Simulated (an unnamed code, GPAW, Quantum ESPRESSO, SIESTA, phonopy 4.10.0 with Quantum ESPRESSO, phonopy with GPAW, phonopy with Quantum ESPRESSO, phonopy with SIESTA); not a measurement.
**SiTe (F-43m): bases and programs for finite displacements**

Aim: the phonons of SiTe (F-43m) from the forces of several programs and bases.

Calculated with Quantum ESPRESSO 7.5; DFT PBE, plane waves, GBRV ultrasoft pseudopotentials (first level).

The structure was built from a prototype and need not be the compound's stable phase.

### Step 1. The structure

Symmetry: F-43m, No. 216, cubic system. The conventional cell has a = 6.694 Å, b = 6.694 Å, c = 6.694 Å, α = 90.00°, β = 90.00°, γ = 90.00°. Nearest to Si lie 4 Te at 2.90 Å. Nearest to Te lie 4 Si at 2.90 Å. Farther neighbours and most contacts between anions are not listed.

As a file:

```cif
data_structure
_symmetry_space_group_name_H-M 'P 1'
_symmetry_Int_Tables_number 1
_cell_length_a 4.7331
_cell_length_b 4.7331
_cell_length_c 4.7331
_cell_angle_alpha 60.000
_cell_angle_beta 60.000
_cell_angle_gamma 60.000
_cell_volume 74.98
loop_
_atom_site_label
_atom_site_type_symbol
_atom_site_fract_x
_atom_site_fract_y
_atom_site_fract_z
_atom_site_occupancy
Si1 Si 0.00000 0.00000 0.00000 1
Te2 Te 0.75000 0.75000 0.75000 1
```

### Step 2. A probe with smearing

A cheap run with smearing and empty bands tells whether the crystal has a gap, which sets the smearing width and the k meshes later on.

This step: DFT PBE, scalar-relativistic, plane waves, PAW; PAW set soft_1 (unnamed code).

The input, input.yaml:

```yaml
crystal:
  lattice:
    - [0.0, 3.34681, 3.34681]
    - [3.34681, 0.0, 3.34681]
    - [3.34681, 3.34681, 0.0]
  atoms:
    - { symbol: Si, position: [0.0, 0.0, 0.0] }
    - { symbol: Te, position: [0.75, 0.75, 0.75] }
kpoints:
  mp_grid: { grid: [6, 6, 6] }
hamiltonian:
  xc: pbe
  pseudopotentials: { kind: paw, paw: { folder: soft_1 } }
scf:
  occupations: { method: gaussian, width: 0.1 }
output:
  forces: true
  stress: true
  eigenvalues: true
```

Run with:

```sh
dft run input.yaml --threads 4 --pin off --max-ram 17408MiB --backend cpu --events-out ev --progress --plain --runs-dir out
```

Numbers of over 12 decimals in the logs are rounded to 6 here.

What it wrote:

```text
Engine: dft, aarch64-unknown-linux-gnu
Pseudopotentials: kind: paw
Pseudopotential: Si, paw, valence charge 4, recommended cutoff 420 eV (normal), soft_1/Si.paw
Pseudopotential: Te, paw, valence charge 16, recommended cutoff 420 eV (normal), soft_1/Te.paw
Functional definition: PBE
  parameter kappa = 0.804
  parameter beta = 0.066725
  exchange = pbe_x(kappa = kappa, mu = beta*pi^2/3)
  correlation = pbe_c(beta = beta)
Crystal: 2 atoms, lattice volume = 74.976 Å³
Basis set: ecut = 420 eV, 1459 PW (Γ), exchange–correlation on 64×64×64 points (8 copies of the dense FFT grid, shifted against one another)
Bands: 14, of which v1, the nominal top of the filled ones, is band 10 counted from 1 (9 counted from 0)
Symmetry: 24 space group operations
Space group: F-43m (ITA 216), of the structure as read, at distance tolerance 4.2e-5 Å
k-points: 16 of 216 (time reversal used)
[...]
E_aug_tail   = 0.000139  (compensation charges beyond the density's cutoff)
  E_ewald      = -1451.803183
  E_smearing   = -0.004823  (= −TS)
  E_closure    = 0.000000  (closes the sum)
  Σ components = -7614.735282   (vs F -7614.735282, Δ=0.00e0)
--- Forces (eV/Å), atoms counted from 1 ---
  atom   1  Si     0.00000000    -0.00000000    -0.00000000
  atom   2  Te    -0.00000000     0.00000000    -0.00000000
  max |Σ_I F_I| component: 3.15e-16 eV/Å
--- Stress (GPa, compression-positive) ---
       -1.273322       0.000000      -0.000000
        0.000000      -1.273322       0.000000
       -0.000000       0.000000      -1.273322
  P = ⅓ Tr σ = -1.2733 GPa (-12.733 kbar)
--- Band table (eV; the first three rows and the last of 16) ---
  k-point 0: bands = [... 6 lower, 0.0770, 2.5944, 2.5944, 2.5944, 5.4507, 5.4507, 5.4507, 9.2754]
  k-point 1: bands = [... 6 lower, -0.7664, 2.3952, 2.3952, 2.8474, 5.7749, 5.7749, 5.9029, 10.0642]
  k-point 2: bands = [... 6 lower, -2.0093, 2.0866, 2.0866, 2.7485, 6.2347, 6.2347, 7.4484, 10.6554]
  k-point 15: bands = [... 6 lower, -2.9706, 0.8954, 1.0138, 4.8317, 5.5076, 7.7567, 7.9378, 10.6752]
[key lines of the parts left out:]
SCF converged after 9 iterations
Free energy (F): -7614.735282 eV
Fermi energy:    4.829124 eV
```

Wall time 0.74 s (4 threads of Arm Neoverse V1, shared host); peak memory 0.31 GiB; 2.3 s of CPU time.

Numbers from this step:

- pressure: -1.273 GPa
- volume per atom: 37.49 Å³
- gap on the k-mesh: 0 eV

No gap opens on this mesh, so smearing is kept; the start stands at -1.3 GPa.

### Step 3. The level's own cell, Quantum ESPRESSO PBE

A level has its own equilibrium cell, which is sought here; levels that aren't relaxed below take the first one's cell. Plane waves with GBRV ultrasoft potentials: the basis doesn't move with the atoms and converges with the cutoff.

This step: DFT PBE, plane waves, GBRV ultrasoft pseudopotentials (Quantum ESPRESSO 7.5).

The input, relax.py:

```python
import os
import numpy as np
from ase.io import read, write
from ase.calculators.espresso import Espresso, EspressoProfile
from ase.constraints import FixSymmetry
from ase.optimize import BFGS
from ase.filters import FrechetCellFilter

def calculator(label):
    return Espresso(profile=EspressoProfile(command='mpirun -n 4 pw.x -nk 4', pseudo_dir=os.path.abspath('pseudo')), directory=label,
                    pseudopotentials={'Si': 'Si.upf', 'Te': 'Te.upf'}, kpts=(12, 12, 12),
                    input_data=dict(ecutwfc=54.0, ecutrho=324.0, occupations='smearing', smearing='fd', degauss=0.00735, conv_thr=1e-10,
                                    mixing_beta=0.7, electron_maxstep=200, tprnfor=True, tstress=True))

atoms = read('POSCAR')
atoms.set_constraint(FixSymmetry(atoms, symprec=1e-3))
atoms.calc = calculator('relax')
opt = BFGS(FrechetCellFilter(atoms), trajectory='relax.traj')
if not opt.run(fmax=0.002, steps=80):
    raise RuntimeError('relaxation not converged')
print('cell', atoms.cell.cellpar().round(4), 'volume per atom', round(atoms.get_volume() / len(atoms), 4))
```

The input, POSCAR:

```
Si Te
 1.0000000000000000
     0.0000000000000000    3.3468100000000001    3.3468100000000001
     3.3468100000000001    0.0000000000000000    3.3468100000000001
     3.3468100000000001    3.3468100000000001    0.0000000000000000
 Si  Te 
   1   1
Direct
  0.0000000000000000  0.0000000000000000 -0.0000000000000000
  0.7500000000000000  0.7500000000000000  0.7500000000000001
```

Run with:

```sh
python relax.py
```

What it wrote:

```text
[clock times left out]
Step          Energy          fmax
BFGS:    0     -489.993905        0.356315
BFGS:    1     -489.999027        0.315075
BFGS:    2     -490.016826        0.014017
BFGS:    3     -490.016862        0.000549
cell [ 4.634  4.634  4.634 60.    60.    60.   ] volume per atom 35.1822
```

The steps of the relaxation:

| step | energy less that of the first step (eV) | volume (Å³) |
| --- | --- | --- |
| 1 | 0.0000 | 74.98 |
| 2 | -0.0051 | 74.41 |
| 3 | -0.0229 | 70.19 |
| 4 | -0.0230 | 70.36 |

| conventional cell, symmetrised | before | after | change |
| --- | --- | --- | --- |
| a (Å) | 6.694 | 6.553 | -2.1 % |
| b (Å) | 6.694 | 6.553 | -2.1 % |
| c (Å) | 6.694 | 6.553 | -2.1 % |
| volume (Å³/atom) | 37.49 | 35.18 | -6.2 % |

The relaxed structure:

```
Si Te
1.0
     0.00000    3.27673    3.27673
     3.27673    0.00000    3.27673
     3.27673    3.27673    0.00000
Si Te
1 1
Direct
  0.00000 0.00000 0.00000
  0.75000 0.75000 0.75000
```

Worked out from the results:

```yaml
volume_per_atom: 35.18 Å³
```

The cutoff is raised for this step, since the stress converges more slowly than the forces and a low one would shrink the cell.

### Step 4. Forces on displaced supercells, Quantum ESPRESSO PBE (own cell)

Moving one atom of a 2×2×2 supercell by 0.02 Å and reading all forces gives a row of force constants; symmetry keeps the number of cells small.

The input, forces.py:

```python
import os
import numpy as np
from ase.io import read, write
from ase.calculators.espresso import Espresso, EspressoProfile
from glob import glob

def calculator(label):
    return Espresso(profile=EspressoProfile(command='mpirun -n 4 pw.x -nk 4', pseudo_dir=os.path.abspath('pseudo')), directory=label,
                    pseudopotentials={'Si': 'Si.upf', 'Te': 'Te.upf'}, kpts=(5, 5, 5),
                    input_data=dict(ecutwfc=40.0, ecutrho=240.0, occupations='smearing', smearing='fd', degauss=0.00735, conv_thr=1e-10,
                                    mixing_beta=0.7, electron_maxstep=200, tprnfor=True, tstress=False))

forces = []
for name in sorted(glob('POSCAR-*')):
    atoms = read(name, format='vasp')
    atoms.calc = calculator(name.replace('POSCAR', 'disp'))
    forces.append(atoms.get_forces())
    print(name, 'energy', round(atoms.get_potential_energy(), 6), 'eV  largest force', round(float(abs(forces[-1]).max()), 5), 'eV/A', flush=True)
np.save('forces.npy', np.array(forces))
```

The input, POSCAR:

```
Si Te
 1.0000000000000000
     0.0000000000000000    3.2767310999999988    3.2767311000000006
     3.2767310999999992    0.0000000000000000    3.2767311000000006
     3.2767311000000001    3.2767310999999997    0.0000000000000000
 Si  Te 
   1   1
Direct
  0.0000000000000000 -0.0000000000000000  0.0000000000000000
  0.7500000000000001  0.7499999999999999  0.7499999999999999
```

The input, displace.py:

```python
import phonopy
from phonopy.interface.calculator import read_crystal_structure, write_supercells_with_displacements

cell, info = read_crystal_structure('POSCAR', interface_mode='vasp')
ph = phonopy.Phonopy(cell, supercell_matrix=[2, 2, 2], primitive_matrix='P')
ph.generate_displacements(distance=0.02)
write_supercells_with_displacements('vasp', ph.supercell, ph.supercells_with_displacements)
ph.save('phonopy_disp.yaml')
print(len(ph.supercells_with_displacements), 'displaced supercells of', len(ph.supercell), 'atoms')
```

Run with:

```sh
python displace.py
python forces.py
```

What it wrote:

```text
POSCAR-001 energy -3920.138315 eV  largest force 0.03192 eV/A
POSCAR-002 energy -3920.138577 eV  largest force 0.01339 eV/A
```

The largest force components lie between 0.013 and 0.032 eV/Å. The forces are taken at 40 Ry, well under the cutoff of the relaxation, so they carry a larger basis error.

### Step 5. From forces to phonons, Quantum ESPRESSO PBE (own cell)

Forces over shifts give the constants, symmetry fills in the rest, and the drift of the forces is removed so that the acoustic modes vanish at Γ. Only wavevectors that fit the supercell are exact.

The input, phonons.py:

```python
import numpy as np
import phonopy

ph = phonopy.load('phonopy_disp.yaml', produce_fc=False, is_nac=False)
f = np.load('forces.npy')
ph.forces = f - f.mean(axis=1, keepdims=True)
ph.produce_force_constants()
ph.symmetrize_force_constants()
ph.run_mesh([2, 2, 2], is_gamma_center=True)
for q, w, x in zip(ph.mesh.qpoints, ph.mesh.weights, ph.mesh.frequencies):
    print('q', np.round(q, 4), 'weight', w, 'THz', np.round(x, 3))
ph.run_mesh([15, 15, 15], is_gamma_center=True)
ph.run_thermal_properties(temperatures=[100, 300], cutoff_frequency=0.05)
for t, F, S, C in zip(*ph.thermal_properties.thermal_properties):
    print(f'T {t:.0f} K  F {F:.3f} kJ/mol  S {S:.3f} J/K/mol  Cv {C:.3f} J/K/mol')
```

Run with:

```sh
python phonons.py
```

What it wrote:

```text
q [0. 0. 0.] weight 1 THz [0.    0.    0.    5.274 5.274 5.274]
q [-0.5  0.   0. ] weight 4 THz [-0.587 -0.587  0.874  4.764  4.764  5.942]
q [-0.5 -0.5  0. ] weight 3 THz [-1.526 -1.526  2.019  3.058  3.058  4.24 ]
T 100 K  F 1.979 kJ/mol  S 23.706 J/K/mol  Cv 25.418 J/K/mol
T 300 K  F -6.532 kJ/mol  S 56.690 J/K/mol  Cv 32.620 J/K/mol
```

Numbers from this step:

```yaml
share_of_modes_beyond_3i_cm_minus1_on_the_dense_interpolated_mesh: 0.3196
lowest_frequency_on_the_path: -51.95 cm⁻¹
highest_optical_zone_centre_mode_no_lo_to_term: 175.9 cm⁻¹
lowest_optical_zone_centre_mode: 175.9 cm⁻¹
lowest_mode_on_the_q_mesh_acoustic_ones_at_the_zone_centre_apart: -50.89 cm⁻¹
```

No LO-TO term; unit eigenvectors of the mass-weighted matrix. The modes at Γ (shares of kinetic energy by element, %):

| mode | frequency (cm⁻¹) | symmetry | Si % | Te % |
| --- | --- | --- | --- | --- |
| 1 | 0.0 | T2 | 18 | 82 |
| 2 | 0.0 | T2 | 18 | 82 |
| 3 | 0.0 | T2 | 18 | 82 |
| 4 | 175.9 | T2 | 82 | 18 |
| 5 | 175.9 | T2 | 82 | 18 |
| 6 | 175.9 | T2 | 82 | 18 |

Displacements in mode 4 (175.9 cm⁻¹), the largest set to 1:
```
Si1  1.00  0.00  0.00
Te2 -0.22  0.00  0.00
```

Frequencies (cm⁻¹) at each irreducible wavevector; negative means imaginary. Frequencies by wavevector:

| q (fractions) | star | mode 1 | mode 2 | mode 3 | mode 4 | mode 5 | mode 6 |
| --- | --- | --- | --- | --- | --- | --- | --- |
| 0 0 0 | 1 | 0 | 0 | 0 | 175.9 | 175.9 | 175.9 |
| -0.5 0 0 | 4 | -19.57 | -19.57 | 29.15 | 158.9 | 158.9 | 198.2 |
| -0.5 -0.5 0 | 3 | -50.89 | -50.89 | 67.34 | 102 | 102 | 141.4 |

Phonopy, no LO-TO term. The phonon branches at the labelled points (cm⁻¹):

| point | branch 1 | branch 2 | branch 3 | branch 4 | branch 5 | branch 6 |
| --- | --- | --- | --- | --- | --- | --- |
| Γ | 0 | 0 | 0 | 176 | 176 | 176 |
| halfway | -27 | -27 | 57 | 156 | 156 | 169 |
| X | -51 | -51 | 67 | 102 | 102 | 141 |
| halfway | -49 | -47 | 61 | 105 | 114 | 143 |
| U | -42 | -38 | 50 | 116 | 138 | 148 |
| jump to K | -42 | -38 | 50 | 116 | 138 | 148 |
| halfway | -22 | -4 | 46 | 160 | 165 | 178 |
| Γ | 0 | 0 | 0 | 176 | 176 | 176 |
| halfway | -15 | -15 | 46 | 168 | 168 | 183 |
| L | -20 | -20 | 29 | 159 | 159 | 198 |
| halfway | -37 | -6 | 32 | 139 | 149 | 173 |
| W | -52 | 22 | 39 | 122 | 137 | 139 |
| halfway | -52 | -38 | 56 | 113 | 117 | 144 |
| X | -51 | -51 | 67 | 102 | 102 | 141 |

The phonon branches as a text plot (rows in cm⁻¹):

```
    193 |                                     *******
    183 |                       ***       ****       *
    172 |*******             *** ************         *
    162 |     * **          * ****           *******   *
    151 |      ** **     *******                   **** *
    141 |           *****    *                       ************
    130 |        *       *  *                          **  **
    120 |         *     * **                             *****
    110 |          ** ****                                    **
     99 |            ***                                        *
     89 |
     78 |
     68 |        *******                                       **
     57 |      **       *                                    **
     47 |    **          ***   ****        ****             *
     37 |   *               ***    *     **    **     ******
     26 |  *                        *   *        *****    *
     16 | *                          **                *** *
      5 | *                       *****
     -5 |* **                 ****  ******            *
    -16 |    **              *   ***      ************      *
    -26 |      *            *****                  **
    -36 |       **       ***                         **      *
    -47 |         ********                             **********
         Γ           X  U|K            Γ         L        W     X
```

Phonopy on the run's constants, 15x15x15 mesh, Gaussian sigma 2.0 cm-1. The phonon density of states by wavenumber; read off at these points; values in 1/cm⁻¹/cell:

| wavenumber (cm⁻¹) | Si | Te |
| --- | --- | --- |
| -60.0 | 0 | 0 |
| -50.0 | 7.8e-4 | 0.0262 |
| -40.0 | 0.00226 | 0.0327 |
| -30.0 | 0.00462 | 0.0413 |
| -20.0 | 0.00729 | 0.0501 |
| -10.0 | 0.00360 | 0.0272 |
| 0.0 | 6.4e-4 | 0.00487 |
| 10.0 | 3.8e-4 | 0.00416 |
| 20.0 | 2.9e-4 | 0.00291 |
| 30.0 | 7.0e-4 | 0.0142 |
| 40.0 | 0.00175 | 0.0362 |
| 45.9 | 0.00243 | 0.0405 |
| 50.0 | 0.00203 | 0.0300 |
| 60.0 | 7.4e-4 | 0.0121 |
| 70.0 | 1.2e-6 | 2.9e-4 |
| 80.0 | 0 | 0 |
| 90.0 | 0 | 0 |
| 100.0 | 3.9e-4 | 0 |
| 110.0 | 0.00699 | 1.8e-4 |
| 120.0 | 0.0181 | 0.00107 |
| 130.0 | 0.0249 | 0.00197 |
| 140.0 | 0.0364 | 0.00304 |
| 150.0 | 0.0575 | 0.00531 |
| 156.7 | 0.0642 | 0.0071 |
| 160.0 | 0.0565 | 0.00654 |
| 170.0 | 0.0406 | 0.00407 |
| 177.4 | 0.0383 | 0.00268 |
| 180.0 | 0.0291 | 0.00146 |
| 190.0 | 0.00948 | 2.8e-4 |
| 200.0 | 4.3e-4 | 9.4e-6 |
| 210.0 | 0 | 0 |

The thermal lines of the log leave the imaginary modes out and are not taken as results.

The lowest mode on the 2×2×2 mesh, acoustic ones at Γ apart, is imaginary, 51i cm⁻¹.

### Step 6. Forces on displaced supercells, GPAW PBE dzp

Atomic orbitals (dzp) on a grid make a smaller and less complete basis than plane waves.

This step: DFT PBE, scalar-relativistic, numerical atomic orbitals (dzp), GPAW PAW setups (GPAW 26.7.0).

The input, forces.py:

```python
import os
import numpy as np
from ase.io import read, write
from gpaw import GPAW, FermiDirac
from glob import glob
from ase.parallel import parprint, world

def calculator(label):
    return GPAW(mode='lcao', basis='dzp', h=0.14, xc='PBE', kpts={'size': (5, 5, 5), 'gamma': True},
                occupations=FermiDirac(0.1), convergence={'density': 1e-7}, maxiter=200, txt=label + '.txt')

forces = []
for name in sorted(glob('POSCAR-*')):
    atoms = read(name, format='vasp')
    atoms.calc = calculator(name.replace('POSCAR', 'disp'))
    forces.append(atoms.get_forces())
    parprint(name, 'energy', round(atoms.get_potential_energy(), 6), 'eV  largest force', round(float(abs(forces[-1]).max()), 5), 'eV/A', flush=True)
if world.rank == 0:
    np.save('forces.npy', np.array(forces))
```

POSCAR is that of step 4.

displace.py is that of step 4.

Run with:

```sh
python displace.py
mpirun -n 4 gpaw python forces.py
```

What it wrote:

```text
POSCAR-001 energy -57.206239 eV  largest force 0.03444 eV/A
POSCAR-002 energy -57.206488 eV  largest force 0.01477 eV/A
```

Worked out from the results:

- net force left over, by displaced cell: 0.002, 9.60e-4 eV/Å

The largest force components lie between 0.015 and 0.034 eV/Å.

(Continued in part 2 of 2.)

[Host names and launcher messages were left out of these logs when they were recorded.]

[Logs are printed without paths, hosts, clocks, repeated set-up lines and the standing remarks that a program may print on its own settings, such as how far it seeks lower states.]

[Hosts, paths, dates, database ids (printed as entryN), source tags and the programs' standing remarks are cut or masked in the printed files.]
